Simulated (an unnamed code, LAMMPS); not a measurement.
# A ladder of settings on aqueous K+ and SO4 2-, 3.7 mol of salt per kg of water at 280 K (156 atoms), part 4 of 4

Aim: see how far forces, energy, pressure and gap of aqueous K+ and SO4 2-, 3.7 mol of salt per kg of water at 280 K (156 atoms) move when the settings change, and what each change costs. A setting counts as converged where the r.m.s. difference of forces stays under 1 % of the r.m.s. force.

unnamed code; Kohn-Sham DFT, PBE+D3(BJ), PAW (set soft_2), plane waves.

The cell: 57 O, 3 S, 90 H and 6 K. The network of contacts between molecules at the start is that of the classical potential that made the cell. The concentration wasn't checked against solubility and may exceed it. The density was typed from a rule of thumb and may lie off the real one at this temperature. Only the Γ point is sampled in the main run, in a cell whose shortest periodic width is 12 Å.

So far. Step 10 (Dispersion D4): Forces differ from the reference by 8.9 meV/Å r.m.s., 1.2 % of their size; the pressure by +0.18 GPa. The program warns that the dispersion model switches parameters near this geometry, so part of the change in forces and pressure may be an artefact. Step 11 (Norm-conserving potentials (1240 eV)): Forces differ from the reference by 22 meV/Å r.m.s., 2.9 % of their size; the pressure by -0.16 GPa and the gap by -0.013 eV.

## (14) What the reference run shows

With the settings judged, the reference run is read for its physics.

Neighbours are counted within 1.21 Å (H-O), 3.43 Å (O-K), 1.88 Å (O-S).

Length of the force by element and coordination:

| element | coordination | atoms | mean length of the force (eV/Å) | spread | least | most |
| --- | --- | --- | --- | --- | --- | --- |
| H | all | 90 | 0.945 | 0.306 | 0.157 | 1.58 |
| K | all | 6 | 0.720 | 0.270 | 0.375 | 1.06 |
| K | 7 | 3 | 0.6 | 0.274 | 0.375 | 0.986 |
| K | 8 | 1 | 0.567 | 0 | 0.567 | 0.567 |
| K | 9 | 2 | 0.977 | 0.0818 | 0.895 | 1.06 |
| O | all | 57 | 1.22 | 1.19 | 0.226 | 5.72 |
| O | 1 | 4 | 3.82 | 0.694 | 2.65 | 4.39 |
| O | 2 | 19 | 1.33 | 1.31 | 0.226 | 5.72 |
| O | 3 | 29 | 0.750 | 0.483 | 0.264 | 2.58 |
| O | 4 | 5 | 1.39 | 0.975 | 0.547 | 3.23 |
| S | all | 3 | 1.96 | 0.142 | 1.76 | 2.09 |

Intrinsic-atomic-orbital charges by element and coordination:

| element | coordination | atoms | mean charge (e) | spread | least | most |
| --- | --- | --- | --- | --- | --- | --- |
| H | all | 90 | 0.374 | 0.0101 | 0.352 | 0.395 |
| K | all | 6 | 0.849 | 0.005 | 0.842 | 0.856 |
| K | 7 | 3 | 0.852 | 0.0037 | 0.848 | 0.856 |
| K | 8 | 1 | 0.842 | 0 | 0.842 | 0.842 |
| K | 9 | 2 | 0.846 | 0.001 | 0.845 | 0.847 |
| O | all | 57 | -0.813 | 0.0638 | -0.975 | -0.716 |
| O | 1 | 4 | -0.884 | 0.0195 | -0.908 | -0.856 |
| O | 2 | 19 | -0.810 | 0.0775 | -0.975 | -0.716 |
| O | 3 | 29 | -0.801 | 0.0476 | -0.956 | -0.754 |
| O | 4 | 5 | -0.830 | 0.0706 | -0.964 | -0.765 |
| S | all | 3 | 2.53 | 0.0176 | 2.52 | 2.56 |

Density of states as counts of states in windows of 1 eV (from the Fermi level), total and the larger projections:

| from (eV) | to (eV) | total | O p | H s | K p |
| --- | --- | --- | --- | --- | --- |
| -14 | -12 | 0.0 | 0.0 | 0.0 | 0.0 |
| -12 | -11 | 24.0 | 0.4 | 0.1 | 23.5 |
| -11 | -10 | 12.0 | 0.2 | 0.0 | 11.7 |
| -10 | -9 | 6.0 | 2.8 | 0.7 | 0.1 |
| -9 | -8 | 7.8 | 5.1 | 1.9 | 0.0 |
| -8 | -7 | 38.6 | 25.7 | 10.0 | 0.1 |
| -7 | -6 | 44.3 | 30.5 | 11.3 | 0.1 |
| -6 | -5 | 17.3 | 12.0 | 2.7 | 0.0 |
| -5 | -4 | 19.7 | 15.9 | 1.6 | 0.0 |
| -4 | -3 | 49.3 | 41.3 | 2.9 | 0.1 |
| -3 | -2 | 40.9 | 36.3 | 1.2 | 0.1 |
| -2 | -1 | 64.8 | 62.6 | 0.4 | 0.1 |
| -1 | 0 | 52.6 | 51.7 | 0.2 | 0.0 |
| 0 | 1 | 0.6 | 0.6 | 0.0 | 0.0 |
| 1 | 4 | 0.0 | 0.0 | 0.0 | 0.0 |
| 4 | 5 | 2.0 | 0.1 | 0.8 | 0.0 |

The curve was stored every 0.10 eV, coarse against its broadening of 0.08 eV, so these counts are rough.

With fixed occupations the program's Fermi level is the highest filled level; weight inside the gap is the broadening of levels at its edges.

Between -26 and -14 eV lie 114 more states.

The levels nearest the highest filled one (over half full), pooled over k-points and spins:

| level less the highest filled one (eV) | occupation |
| --- | --- |
| -0.325 | 2 |
| -0.296 | 2 |
| -0.267 | 2 |
| -0.216 | 2 |
| -0.132 | 2 |
| 0 | 2 |
| 4.32 | 0 |
| 5.43 | 0 |
| 5.78 | 0 |
| 5.90 | 0 |
| 5.99 | 0 |
| 6.02 | 0 |

Valence density in the ac plane at fractional y = 0.371, with atoms of S and O and H within 0.2 Å of it. It is the smooth field of the valence electrons, not physical close to the nuclei.

Ten steps, logarithmic in the rise over the least value, from '_' (0.0 e/Å³) to '@' (5.9 e/Å³), each cell a mean:
```
++==--..________..--++****++++**%%%%**--::--==++****++--....::==
**++==::______..::==**##**++========--........::------------==++
**++--..____....::--==++==--::::::::..__________..::--==++++****
++==::..............::::::....::::::..____________..--++****++**
##**==--..............::::::::::....______________..::==++**++**
@@@@##==::..........--++****++--..__________........::--==++**##
@@@@##==::________::==##@@@@##==::______..::--====--::::::--==**
****==::..________::==##@@@@##==..______::++##%%##++--......::==
++--::..__________..::++****==::______..::**%%@@%%**--....::--++
**==..____............::::::..________..::==##%%##++::::--==**##
%%++::::::--====--::......______________..::------::::==**##@@@@
%%++--==++**####**==....____________________..........==**##@@@@
++--::==++##%%%%**==......::....______________________..::==++**
......::--==**++==::..::==++==--..________________________..::::
________..::::::......--++####++::..______..::::::..____________
____________________..--++####++--..____..::----==--....________
____________________..::==++++==::..____....::------::::....____
______________..::::::::--==--::..__________......::----::..____
........__..::==++##**==--::....________________..::------::....
--====--::::==**%%@@@@**--..____________________..::----::....::
==++**++--::--**%%@@%%**--..__........______..::::::::....__..::
==****++--....--++**##++::....--====--::..::==****++--..____..::
==++==--..____..::====--::::--**%%%%**==--++##@@@@##==::____..::
--==--..________..::--==----++##@@@@%%++==**##@@@@%%++::..__..::
```
Columns run along a (11.5 Å), rows up along c (11.5 Å). Atoms in or near the plane, at fractional coordinates: S at (0.95, 0.82), O at (0.53, 0.02), O at (0.29, 0.17), H at (0.32, 0.08), O at (0.40, 0.70), H at (0.42, 0.40), H at (0.67, 0.02), H at (0.80, 0.98), O at (0.97, 0.53), H at (0.88, 0.53).

Electrostatic potential energy in the ac plane at fractional y = 0.371, with atoms of S and O and H within 0.2 Å of it. With pseudopotentials it is smooth inside the atoms' cores, unlike the true potential.

Values in eV, 13 rows by 16 columns, each cell a mean:
```
 -2   5   5   4   4  -9  -5  -9 -14   1   2   1 -11  -8   3   1
 -8   4   4   3   4   2   3   2   3   6   6   6   5   1 -18 -27
-23   0   3   3   4   4   2   2   5   7   6   6   5   1 -26 -36
-31  -6   5   5   5  -7 -32  -9   5   6   6   1   1   3   0  -8
 -5   4   6   6   6   1 -14   2   6   6   2 -33 -16   4   4  -3
-11   4   4   4   4   5   6   6   6   5   5  -2   3  -1 -15 -29
 -3  -4 -14 -26 -10   4   4   5   5   6   6   6   5   0 -10 -20
  7   5   4   1   5   4 -15  -5   6   7   6   5   4   5   6   7
  7   7   7   7   7   5  -6  -4   7   7   7   3  -5   4   6   7
  5   6   6   5   5   4  -2   4   7   6   6   5   2   4   6   5
  2   5   5  -9 -30 -15   5   5   6   6   6   5   3   2   5   3
 -2  -1   6   3 -15 -19   4   5   2   5   4   1  -1   4   5   4
 -9   1   6   5   2  -3   2  -9 -35  -9 -16 -30 -31   0   5   4
```
Columns run along a (11.5 Å; values clipped at the 3rd and 97th percentile), rows up along c (11.5 Å). Atoms in or near the plane, at fractional coordinates: S at (0.95, 0.82), O at (0.53, 0.02), O at (0.29, 0.17), H at (0.32, 0.08), O at (0.40, 0.70), H at (0.42, 0.40), H at (0.67, 0.02), H at (0.80, 0.98), O at (0.97, 0.53), H at (0.88, 0.53).

Mean intrinsic-atomic-orbital charges: H +0.37, K +0.85, O -0.81, S +2.53 e. The largest share in the top eV of filled states is O p (99 % of the projected weight), and in the lowest eV of empty states H s (44 % of the projected weight).

## (15) Structure statistics

These statistics describe the geometry on which the runs were made.

Density 1.45 g/cm³, 9.775 Å³ an atom.

Pair distribution functions g(r), in bins of 0.2 Å:

| r (Å) | total | H-H | H-O | H-K | H-S | O-O | O-K |
| --- | --- | --- | --- | --- | --- | --- | --- |
| 0.90 | 2.57 | 0.00 | 6.10 | 0.00 | 0.00 | 0.00 | 0.00 |
| 1.10 | 1.95 | 0.00 | 4.62 | 0.00 | 0.00 | 0.00 | 0.00 |
| 1.30 | 0.00 | 0.00 | 0.00 | 0.00 | 0.00 | 0.00 | 0.00 |
| 1.50 | 0.49 | 0.00 | 0.47 | 0.00 | 0.00 | 0.00 | 0.00 |
| 1.70 | 1.46 | 2.66 | 1.38 | 0.00 | 0.00 | 0.00 | 0.00 |
| 1.90 | 0.48 | 0.41 | 0.82 | 0.00 | 0.00 | 0.00 | 0.00 |
| 2.10 | 0.41 | 0.77 | 0.35 | 0.00 | 0.00 | 0.00 | 0.00 |
| 2.30 | 0.56 | 0.83 | 0.26 | 0.22 | 0.81 | 1.09 | 0.00 |
| 2.50 | 0.81 | 1.42 | 0.30 | 0.17 | 3.23 | 0.83 | 0.81 |
| 2.70 | 1.02 | 1.10 | 0.50 | 0.76 | 1.83 | 2.13 | 2.94 |
| 2.90 | 1.02 | 0.74 | 0.99 | 1.77 | 1.31 | 1.25 | 2.96 |
| 3.10 | 1.06 | 0.78 | 1.18 | 1.99 | 0.71 | 0.90 | 2.04 |
| 3.30 | 1.19 | 0.93 | 1.38 | 1.66 | 0.84 | 1.07 | 1.15 |
| 3.50 | 1.21 | 0.99 | 1.51 | 1.57 | 0.38 | 0.92 | 0.71 |
| 3.70 | 1.08 | 1.06 | 1.15 | 1.31 | 0.66 | 0.82 | 0.92 |
| 3.90 | 1.12 | 1.14 | 1.11 | 1.19 | 0.88 | 1.25 | 0.71 |
| 4.10 | 1.01 | 1.19 | 0.98 | 0.73 | 0.80 | 0.96 | 0.63 |
| 4.30 | 0.94 | 1.06 | 0.86 | 0.67 | 1.33 | 1.03 | 0.87 |
| 4.50 | 0.97 | 1.06 | 0.94 | 0.78 | 0.90 | 0.97 | 1.15 |
| 4.70 | 0.92 | 0.94 | 0.92 | 0.91 | 1.13 | 0.88 | 0.89 |
| 4.90 | 0.95 | 1.02 | 0.81 | 1.04 | 0.85 | 1.14 | 1.34 |
| 5.10 | 0.97 | 0.91 | 0.97 | 1.25 | 0.34 | 1.04 | 1.02 |
| 5.30 | 0.95 | 0.85 | 1.01 | 1.17 | 0.88 | 0.84 | 0.89 |
| 5.50 | 0.95 | 0.85 | 1.05 | 0.85 | 1.19 | 0.88 | 0.88 |
| 5.70 | 1.02 | 1.08 | 0.99 | 0.96 | 1.18 | 0.96 | 0.98 |

Bonds by pair of elements; cutoffs follow the first minimum of g(r), held within bounds set by covalent radii, and pairs that aren't listed don't count as bonded:

| pair A-B | cutoff (Å) | bonds | mean length (Å) | spread (Å) | shortest (Å) | B about A | A about B |
| --- | --- | --- | --- | --- | --- | --- | --- |
| H-O | 1.21 | 90 | 1 | 0 | 1 | 1 | 1.58 |
| O-K | 3.43 | 47 | 2.93 | 0.228 | 2.56 | 0.825 | 7.83 |
| O-S | 1.88 | 12 | 1.44 | 0.015 | 1.41 | 0.211 | 4 |

How many atoms have how many bonded neighbours:

| element | mean | 1 | 2 | 3 | 4 | 7 | 8 | 9 |
| --- | --- | --- | --- | --- | --- | --- | --- | --- |
| H | 1 | 90 | 0 | 0 | 0 | 0 | 0 | 0 |
| K | 7.83 | 0 | 0 | 0 | 0 | 3 | 1 | 2 |
| O | 2.61 | 4 | 19 | 29 | 5 | 0 | 0 | 0 |
| S | 4 | 0 | 0 | 0 | 3 | 0 | 0 | 0 |

Bond angles, per cent of each kind in bins of 5°:

| angle (°) | H-O-K | H-O-H | O-S-O | K-O-S |
| --- | --- | --- | --- | --- |
| 50–55 | 1.4 | 0.0 | 0.0 | 0.0 |
| 55–60 | 2.9 | 0.0 | 0.0 | 0.0 |
| 60–65 | 4.3 | 0.0 | 0.0 | 0.0 |
| 65–70 | 5.7 | 0.0 | 0.0 | 0.0 |
| 70–75 | 10.0 | 0.0 | 0.0 | 0.0 |
| 75–80 | 2.9 | 0.0 | 0.0 | 0.0 |
| 80–85 | 4.3 | 0.0 | 0.0 | 8.3 |
| 85–90 | 7.1 | 0.0 | 0.0 | 8.3 |
| 90–95 | 4.3 | 0.0 | 0.0 | 25.0 |
| 95–100 | 4.3 | 0.0 | 0.0 | 8.3 |
| 100–105 | 5.7 | 0.0 | 5.6 | 8.3 |
| 105–110 | 8.6 | 100.0 | 55.6 | 16.7 |
| 110–115 | 10.0 | 0.0 | 38.9 | 8.3 |
| 115–120 | 5.7 | 0.0 | 0.0 | 0.0 |
| 120–125 | 1.4 | 0.0 | 0.0 | 8.3 |
| 125–130 | 4.3 | 0.0 | 0.0 | 0.0 |
| 130–135 | 2.9 | 0.0 | 0.0 | 8.3 |
| 135–140 | 4.3 | 0.0 | 0.0 | 0.0 |
| 140–145 | 5.7 | 0.0 | 0.0 | 0.0 |
| 145–150 | 0.0 | 0.0 | 0.0 | 0.0 |
| 150–155 | 0.0 | 0.0 | 0.0 | 0.0 |
| 155–160 | 1.4 | 0.0 | 0.0 | 0.0 |
| 160–165 | 2.9 | 0.0 | 0.0 | 0.0 |

Bond angles (no mean is given where the spread exceeds 20°):

| angle | count | mean (°) | spread (°) |
| --- | --- | --- | --- |
| H-O-K | 70 | - | - |
| H-O-H | 45 | 110 | 0 |
| O-S-O | 18 | 110 | 2.4 |
| K-O-S | 12 | 102 | 14.8 |

Hydrogen bonds between water molecules (O–O under 3.5 Å, H–O···O angle under 30°):

| hydrogen bonds to other water | molecules |
| --- | --- |
| 0 | 1 |
| 1 | 6 |
| 2 | 16 |
| 3 | 12 |
| 4 | 8 |
| 5 | 2 |

First shells of the ions:

| ion | count | shell | mean number |
| --- | --- | --- | --- |
| K | 6 | water O within 3.6 A | 6.5 |

Bond length by coordination (bonds to H left out):

| element | coordination | atoms | mean bond length (Å) |
| --- | --- | --- | --- |
| K | 7 | 3 | 2.89 |
| K | 8 | 1 | 2.93 |
| K | 9 | 2 | 2.98 |
| O | 1 | 4 | 1.43 |
| O | 2 | 5 | 2.08 |
| O | 3 | 29 | 2.90 |
| O | 4 | 5 | 2.73 |

With the cutoffs above, all H atoms have 1, 50 % of K atoms have 7, 51 % of O atoms have 3 and all S atoms have 4 bonded neighbours. The 45 water molecules hold 2.58 hydrogen bonds each to other water on average, with a mean O–O distance of 2.86 Å. Ion shells in this frame: K 6.5 (water O within 3.6 Å).

A closer look about O13, which bears the longest force: 15 atoms, nearest first, numbered in the order of the input, with positions taken from that point.

| atom | x | y | z | distance (Å) | bonds | intrinsic-atomic-orbital charge (e) | Fx | Fy | Fz (eV/Å) |
| --- | --- | --- | --- | --- | --- | --- | --- | --- | --- |
| O13 | 0.00 | 0.00 | 0.00 | 0.00 | 2 | -0.97 | -5.53 | -1.47 | -0.04 |
| S12 | 1.34 | 0.36 | 0.25 | 1.41 | 4 | 2.56 | 0.09 | 1.94 | 0.59 |
| H20 | -0.38 | -0.43 | 1.66 | 1.76 | 1 | 0.35 | -0.96 | -0.03 | 0.85 |
| H41 | -1.24 | -1.46 | -0.53 | 1.98 | 1 | 0.37 | -0.53 | -0.18 | -0.89 |
| O11 | 1.88 | 0.65 | -1.04 | 2.25 | 1 | -0.88 | 2.69 | 0.82 | -3.38 |
| O14 | 1.99 | -0.73 | 0.90 | 2.31 | 1 | -0.90 | 2.12 | -2.92 | 1.71 |
| O15 | 1.43 | 1.56 | 1.06 | 2.37 | 2 | -0.95 | 0.97 | 1.19 | 1.44 |
| H36 | 1.12 | -0.12 | -2.21 | 2.48 | 1 | 0.37 | -0.20 | -0.82 | -0.23 |
| H35 | -0.02 | -1.28 | -2.16 | 2.51 | 1 | 0.37 | 0.31 | 0.80 | -0.36 |
| K151 | -1.94 | 1.03 | -1.51 | 2.67 | 9 | 0.85 | 0.55 | 0.84 | -0.34 |
| O19 | -0.69 | -0.39 | 2.61 | 2.73 | 3 | -0.78 | -0.13 | -0.26 | -0.12 |
| O40 | -1.53 | -1.91 | -1.37 | 2.81 | 3 | -0.75 | 0.85 | -0.07 | 1.30 |
| H68 | 0.28 | 2.44 | 1.36 | 2.81 | 1 | 0.36 | -0.60 | -0.20 | -0.13 |
| H50 | 0.99 | 1.87 | -1.92 | 2.86 | 1 | 0.37 | -0.18 | 0.83 | -0.36 |
| O34 | 0.50 | -0.67 | -2.76 | 2.88 | 3 | -0.78 | -0.46 | -0.38 | 0.11 |

The column of bonds counts only the pairs H-O within 1.21 Å, O-K within 3.43 Å, O-S within 1.88 Å; other neighbours, such as metal atoms beside each other in a compound, aren't counted, and periodic images can show an atom twice.

## (16) Summary of results

* free energy per atom: -293.1820 eV/atom
* pressure: 1.426 GPa
* r.m.s. force component: 0.7571 eV/Å
* gap (highest filled to lowest empty level): 4.321 eV
* wall time of the 9 DFT runs: 6.9 min

**Reading.** Tightening the reference moves its forces by 1.1 % with a cutoff of 600 eV and 0.10 % with the k-mesh 2×2×2, so it isn't converged in the basis. Of the other numerical variants, support functions medium (1.6 %) lies over 1 %. Dispersion D4 (1.2 %) is in doubt, since the dispersion model switches parameters near this geometry. Among the changes of functional, dispersion, potentials or spin set against this reference that can be judged, functional r2SCAN+D3(BJ) (500 eV) moves the forces most, by 272 meV/Å r.m.s. (36 %). Left aside here: dispersion D4 (8.9 meV/Å). At 156 atoms the run with support functions medium takes roughly 6.3 times the time of plane waves (whose run also made extra analyses, so the like-for-like ratio is larger), in 13 SCF cycles against 9. In energy the support functions at preset levels lie below plane waves at 420 eV. Their grid holds more waves than that cutoff, so part of the difference is likely the reference's own basis error.

The highest filled and lowest empty levels differ by 4.32 eV (at Γ alone); a semilocal functional tends to put such gaps too low. In a disordered cell it changes from sample to sample and from frame to frame. With the cutoffs above, all H atoms have 1, 50 % of K atoms have 7, 51 % of O atoms have 3 and all S atoms have 4 bonded neighbours. The 45 water molecules hold 2.58 hydrogen bonds each to other water on average, with a mean O–O distance of 2.86 Å.

**Limits.** In the spin-polarised runs the search for a state of lower energy was switched off. The force components of 0.76 eV/Å r.m.s. come partly from thermal motion and partly from the difference between the classical potential and DFT, above all in bond lengths inside molecules. The pressure of a single frame lacks the kinetic term. Charged cells carry a uniform neutralising background, with no correction for images.

Measured cost of this study's runs, whether or not they are used above (K2H30SO19, 156 atoms), on shared hosts:

| program | run | level | charge | k-mesh | cutoff | hardware | wall time |
| --- | --- | --- | --- | --- | --- | --- | --- |
| unnamed code | SCF and DOS | PBE+D3(BJ) | 0 | 1×1×1 | 420 eV | 8 threads of Arm Neoverse V1 | 14 s |
| unnamed code | SCF and DOS | PBE+D3(BJ) | 0 | 2×2×2 | 420 eV | 8 threads of Arm Neoverse V1 | 2.2 min |
| unnamed code | SCF and DOS | r2SCAN+D3(BJ) | 0 | 1×1×1 | 500 eV | 8 threads of Arm Neoverse V1 | 35 s |
| unnamed code | SCF and DOS | PBE+D3(BJ), spin-polarised | -1 | 1×1×1 | 420 eV | 8 threads of Arm Neoverse V1 | 21 s |
| unnamed code | SCF and DOS | PBEsol+D3(BJ) | 0 | 1×1×1 | 420 eV | 8 threads of Arm Neoverse V1 | 14 s |
| unnamed code | SCF and DOS | PBE+D3(BJ), medium-accuracy support functions | 0 | 1×1×1 | 464 eV | 8 threads of Arm Neoverse V1 | 91 s |
| unnamed code | SCF and DOS | PBE+D3(BJ) | 0 | 1×1×1 | 600 eV | 8 threads of Arm Neoverse V1 | 21 s |
| unnamed code | SCF and DOS | PBE+D4 | 0 | 1×1×1 | 420 eV | 8 threads of Arm Neoverse V1 | 15 s |
| unnamed code | SCF and DOS | PBE+D3(BJ) | 0 | 1×1×1 | 1240 eV | 8 threads of Arm Neoverse V1 | 69 s |

[Logs are printed without paths, hosts, clocks, repeated set-up lines and the standing remarks that a program may print on its own settings, such as how far it seeks lower states.]

[Hosts, paths, dates, database ids (printed as entryN), source tags and the programs' standing remarks are cut or masked in the printed files.]
